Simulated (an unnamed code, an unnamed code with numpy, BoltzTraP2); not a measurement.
# Band extrema and thermoelectric coefficients of Sr2TeSe (invented, alpha-NaFeO2 type), part 2 of 3

Aim: where do the bands of Sr2TeSe (invented, alpha-NaFeO2 type) have their extrema, how heavy are electrons and holes, and what Seebeck coefficient follows?

unnamed code; DFT PBE, scalar-relativistic, plane waves, PAW.

So far, gap on the ground-state mesh (eV): step 2 (a first look on a coarse mesh) 2.00; step 3 (relaxing cell and atoms) 1.85; step 4 (relaxing cell and atoms, k-mesh 9×9×9, smearing width 0.02 eV) 1.86.

## Step 8: Boltzmann transport at constant relaxation time

The bands are interpolated by star functions and summed on a fine mesh. With rigid bands and one relaxation time τ, the Seebeck coefficient is free of τ and the conductivities scale with it.

This step: DFT PBE, scalar-relativistic, plane waves, PAW (unnamed code with numpy post-processing).

Numbers from this step:

* hole density-of-states mass at 300 K: 1.09 m_e, all valleys
* electron density-of-states mass at 300 K: 0.99 m_e, all valleys; rough where light
* gap used: 1.825 eV

Rigid bands, constant relaxation time; rows that the mesh does not resolve are left out; y agrees with x. Transport, by row, the first 40 of 48 rows:

```
T (K)  doping (cm^-3, + holes)  mu - E_VBM (eV)  S x (uV/K)  S z (uV/K)  sigma/tau x (1/(Ω m s))  sigma/tau z (1/(Ω m s))  kappa_e/tau x (W/(m K s))  kappa_e/tau z (W/(m K s))  S² sigma/tau x (W/(m K² s))  S² sigma/tau z (W/(m K² s))  R_H, B along z (cm³/C)  Lorenz number (1e-8 V²/K²)  conductivity mass (m_e)  minority/majority carriers  mean S with tau ~ 1/DOS (uV/K)
  300                 -1.00e21            2.172         -30       -30.5                  6.32e19                  6.21e19                    4.53e14                    4.46e14                      5.71e10                      5.77e10                -0.00545                        2.39                    0.448                    9.40e-39                           -16.2
  300                 -3.00e20            1.983       -65.2       -65.1                  2.05e19                  2.02e19                    1.40e14                    1.37e14                      8.70e10                      8.54e10                 -0.0181                        2.27                    0.415                    4.60e-35                           -41.9
  300                 -1.00e20            1.896      -119.8      -120.3                  7.11e18                  6.96e18                    4.49e13                    4.39e13                      1.02e11                      1.01e11                 -0.0543                         2.1                    0.399                    4.00e-33                           -84.7
  300                 -3.00e19            1.841      -202.6      -203.7                  2.20e18                  2.14e18                    1.29e13                    1.25e13                      9.00e10                      8.87e10                  -0.181                        1.95                    0.389                    1.10e-31                          -159.6
  300                 -1.00e19            1.805      -290.3      -291.7                  7.40e17                  7.19e17                    4.19e12                    4.07e12                      6.23e10                      6.11e10                  -0.542                        1.89                    0.385                    1.40e-30                          -244.5
  300                 -3.00e18            1.772      -391.5        -393                  2.23e17                  2.16e17                    1.25e12                    1.21e12                      3.42e10                      3.34e10                   -1.81                        1.86                    0.383                    1.70e-29                          -344.7
  300                 -1.00e18            1.742      -485.4        -487                  7.44e16                  7.21e16                    4.14e11                    4.02e11                      1.75e10                      1.71e10                   -5.42                        1.85                    0.383                    1.50e-28                          -438.4
  300                 -1.00e17            1.683      -683.5      -685.1                  7.45e15                  7.22e15                    4.13e10                    4.01e10                       3.48e9                       3.39e9                   -54.2                        1.85                    0.382                    1.60e-26                          -636.3
  300                  1.00e17           0.1463       704.1       703.1                  4.62e15                  2.84e15                    2.55e10                    1.58e10                       2.29e9                       1.40e9                    93.7                        1.84                      0.7                    1.60e-26                           645.4
  300                  1.00e18           0.0865       505.9         505                  4.62e16                  2.83e16                    2.55e11                    1.58e11                      1.18e10                       7.23e9                    9.35                        1.85                      0.7                    1.60e-28                           447.4
  300                  3.00e18           0.0576       411.9         411                  1.38e17                  8.48e16                    7.66e11                    4.75e11                      2.35e10                      1.43e10                    3.11                        1.85                    0.702                    1.70e-29                           353.7
  300                  1.00e19           0.0244       310.4       309.6                  4.58e17                  2.81e17                    2.56e12                    1.59e12                      4.42e10                      2.69e10                   0.925                        1.87                    0.706                    1.40e-30                           253.2
  300                  3.00e19          -0.0096       221.8       221.2                  1.36e18                  8.28e17                    7.74e12                    4.81e12                      6.67e10                      4.06e10                   0.302                        1.91                    0.717                    1.30e-31                           166.9
  300                  1.00e20          -0.0584       135.9       136.3                  4.30e18                  2.62e18                    2.61e13                    1.63e13                      7.93e10                      4.86e10                  0.0859                        2.04                    0.754                    5.70e-33                            86.4
  300                  3.00e20          -0.1271        77.9        81.2                  1.14e19                  7.00e18                    7.66e13                    4.82e13                      6.92e10                      4.62e10                  0.0266                        2.25                    0.851                    1.30e-34                            34.3
  300                  1.00e21           -0.247        47.3        45.4                  2.98e19                  1.97e19                    2.16e14                    1.29e14                      6.68e10                      4.06e10                 0.00678                        2.36                     1.07                    3.90e-37                             5.9
  600                 -1.00e21            2.165       -59.5       -60.2                  6.25e19                  6.15e19                    8.54e14                    8.44e14                      2.21e11                      2.23e11                -0.00546                        2.28                    0.453                    6.20e-20                           -33.8
  600                 -3.00e20             1.97      -118.9        -119                  2.02e19                  1.98e19                    2.51e14                    2.47e14                      2.85e11                      2.81e11                 -0.0182                        2.08                    0.422                    9.00e-18                           -82.9
  600                 -1.00e20            1.867      -194.2      -194.6                  6.92e18                  6.79e18                    8.09e13                    7.92e13                      2.61e11                      2.57e11                 -0.0544                        1.95                     0.41                    2.00e-16                          -150.5
  600                 -3.00e19            1.788      -289.6      -290.2                  2.11e18                  2.06e18                    2.38e13                    2.33e13                      1.77e11                      1.74e11                  -0.181                        1.88                    0.404                    3.00e-15                            -242
  600                 -1.00e19            1.726      -381.7      -382.4                  7.06e17                  6.90e17                    7.87e12                    7.69e12                      1.03e11                      1.01e11                  -0.544                        1.86                    0.402                    3.00e-14                          -332.8
  600                 -3.00e18            1.662      -484.5      -485.3                  2.12e17                  2.07e17                    2.36e12                    2.30e12                      4.98e10                      4.88e10                   -1.81                        1.85                    0.402                    3.50e-13                          -435.2
  600                 -1.00e18            1.605        -579      -579.7                  7.07e16                  6.92e16                    7.84e11                    7.66e11                      2.37e10                      2.32e10                   -5.44                        1.85                    0.401                    3.10e-12                          -529.4
  600                 -1.00e17            1.486      -777.3        -778                  7.07e15                  6.92e15                    7.84e10                    7.66e10                       4.27e9                       4.19e9                   -54.4                        1.85                    0.401                    3.20e-10                          -727.7
  600                  1.00e17           0.3546       806.8       806.6                  3.95e15                  2.43e15                    4.52e10                    2.64e10                       2.57e9                       1.58e9                    86.7                        1.88                    0.818                    3.20e-10                             737
  600                  1.00e18           0.2354       608.5       608.3                  3.95e16                  2.43e16                    4.52e11                    2.64e11                      1.46e10                       8.99e9                    8.67                        1.88                    0.818                    3.10e-12                           538.7
  600                  3.00e18           0.1782       514.1       513.9                  1.18e17                  7.28e16                    1.36e12                    7.92e11                      3.13e10                      1.92e10                    2.89                        1.89                    0.819                    3.50e-13                           444.3
  600                  1.00e19           0.1148       411.2         411                  3.93e17                  2.42e17                    4.52e12                    2.64e12                      6.65e10                      4.08e10                   0.863                        1.89                    0.822                    3.10e-14                           341.5
  600                  3.00e19           0.0548         319       318.8                  1.17e18                  7.18e17                    1.36e13                    7.88e12                      1.19e11                      7.29e10                   0.285                        1.91                    0.831                    3.20e-15                           249.6
  600                  1.00e20           -0.018       223.4         223                  3.76e18                  2.31e18                    4.51e13                    2.59e13                      1.88e11                      1.15e11                  0.0835                        1.97                     0.86                    2.30e-16                           154.4
  600                  3.00e20          -0.1011       148.9       146.9                  1.04e19                  6.41e18                    1.33e14                    7.31e13                      2.29e11                      1.38e11                  0.0264                        2.08                    0.936                    1.60e-17                            79.6
  600                  1.00e21          -0.2282        93.5        77.9                  2.85e19                  1.74e19                    3.94e14                    1.93e14                      2.49e11                      1.05e11                 0.00707                         2.2                     1.14                    4.00e-19                            23.5
  900                 -1.00e21            2.154         -87       -87.8                  6.15e19                  6.07e19                    1.20e15                    1.19e15                      4.65e11                      4.67e11                -0.00547                        2.17                     0.46                    1.80e-13                           -52.4
  900                 -3.00e20            1.945      -160.1      -160.4                  1.97e19                  1.94e19                    3.50e14                    3.45e14                      5.05e11                      4.99e11                 -0.0182                        1.97                    0.431                    8.80e-12                          -117.4
  900                 -1.00e20            1.823      -243.2      -243.6                  6.73e18                  6.61e18                    1.14e14                    1.12e14                      3.98e11                      3.92e11                 -0.0546                        1.88                    0.421                    1.30e-10                          -195.8
  900                 -3.00e19            1.716      -342.4      -342.9                  2.04e18                  2.00e18                    3.38e13                    3.33e13                      2.39e11                      2.35e11                  -0.182                        1.84                    0.417                     1.70e-9                          -292.7
  900                 -1.00e19            1.626      -435.7      -436.2                  6.81e17                  6.68e17                    1.12e13                    1.10e13                      1.29e11                      1.27e11                  -0.545                        1.83                    0.416                     1.60e-8                          -385.3
  900                 -3.00e18            1.532      -538.9      -539.5                  2.05e17                  2.01e17                    3.37e12                    3.31e12                      5.94e10                      5.84e10                   -1.82                        1.83                    0.416                     1.80e-7                          -488.3
  900                 -1.00e18            1.446      -633.5        -634                  6.82e16                  6.69e16                    1.12e12                    1.10e12                      2.74e10                      2.69e10                   -5.45                        1.83                    0.416                     1.60e-6                          -582.8
  900                 -1.00e17            1.267      -831.6      -832.2                  6.83e15                  6.70e15                    1.15e11                    1.12e11                       4.72e9                       4.64e9                   -54.5                        1.87                    0.416                     1.70e-4                            -781
```

Mean of the diagonal. The Seebeck coefficient by p-type doping:

```
p-type doping (cm^-3)  300 K (μV/K)  600 K (μV/K)  900 K (μV/K)
               1.0e17           704           807           873
               1.0e18           506           608           675
               3.0e18           412           514           581
               1.0e19           310           411           478
               3.0e19           222           319           384
               1.0e20           136           223           285
               3.0e20            79           148           202
               1.0e21          46.7          88.3           127
```

The density of states has structure finer than the step of the table below, so its rows give means over 0.1 eV, whole bins alone (the curve runs from -1.5 to 3.32 eV). Peaks (eV: height): -1.34: 15.2, -1.22: 10.7, 3.08: 2.69.

Density of states against energy, zero at the valence-band maximum; means over each step:

```
energy (eV)  density of states (states/eV/cell)
       -1.4                                10.0
       -1.3                                9.93
       -1.2                                8.56
       -1.1                                7.39
       -1.0                                6.49
       -0.9                                5.30
       -0.8                                4.76
       -0.7                                4.72
       -0.6                                3.99
       -0.5                                2.85
       -0.4                                2.32
       -0.3                                1.55
       -0.2                               0.843
       -0.1                               0.421
        0.0                              0.0819
        0.1                                   0
        0.2                                   0
        0.3                                   0
        0.4                                   0
        0.5                                   0
        0.6                                   0
        0.7                                   0
        0.8                                   0
        0.9                                   0
        1.0                                   0
        1.1                                   0
        1.2                                   0
        1.3                                   0
        1.4                                   0
        1.5                                   0
        1.6                                   0
        1.7                                   0
        1.8                              0.0279
        1.9                               0.249
        2.0                               0.412
        2.1                               0.542
        2.2                               0.665
        2.3                               0.792
        2.4                               0.919
        2.5                                1.05
        2.6                                1.21
        2.7                                1.38
        2.8                                1.65
        2.9                                1.89
        3.0                                2.10
        3.1                                2.41
        3.2                                2.34
```

Settings: bands on 18×18×18 points, 3242 star functions (5 a point), sums on 120×120×120; no shift of the gap.

The thermal density-of-states mass of electrons, 0.99 mₑ, agrees with 0.97 mₑ from the curvature and the valley count.

Wall times in the study that this comes from, which may hold more runs than are used here (unnamed code, PBE, Sr2TeSe, 4 atoms, cutoff 420 eV), all on 2 threads of AMD EPYC 9R45 (Zen 5), shared host:

| run | k-mesh | dense mesh | runs | wall time |
| --- | --- | --- | --- | --- |
| SCF | 6×6×6 | – | 1 | 1.4 s |
| cell relaxation | 6×6×6 | – | 1 | 6.7 s |
| cell relaxation | 9×9×9 | – | 2 | 6.9 to 15 s each |
| SCF | 9×9×9 | – | 1 | 2.8 s |
| SCF, dense-mesh levels and bands, from a saved state | 9×9×9 | 18×18×18 | 1 | 17 s |
| SCF and states at listed k-points, from a saved state | 9×9×9 | – | 1 | 6.8 s |

(Continued in part 3 of 3.)

[Launcher and loader lines and one remark on files are left out of these logs.]

[Logs are printed without paths, hosts, clocks, repeated set-up lines and the standing remarks that a program may print on its own settings, such as how far it seeks lower states.]

[Hosts, paths, dates, database ids (printed as entryN), source tags and the programs' standing remarks are cut or masked in the printed files.]
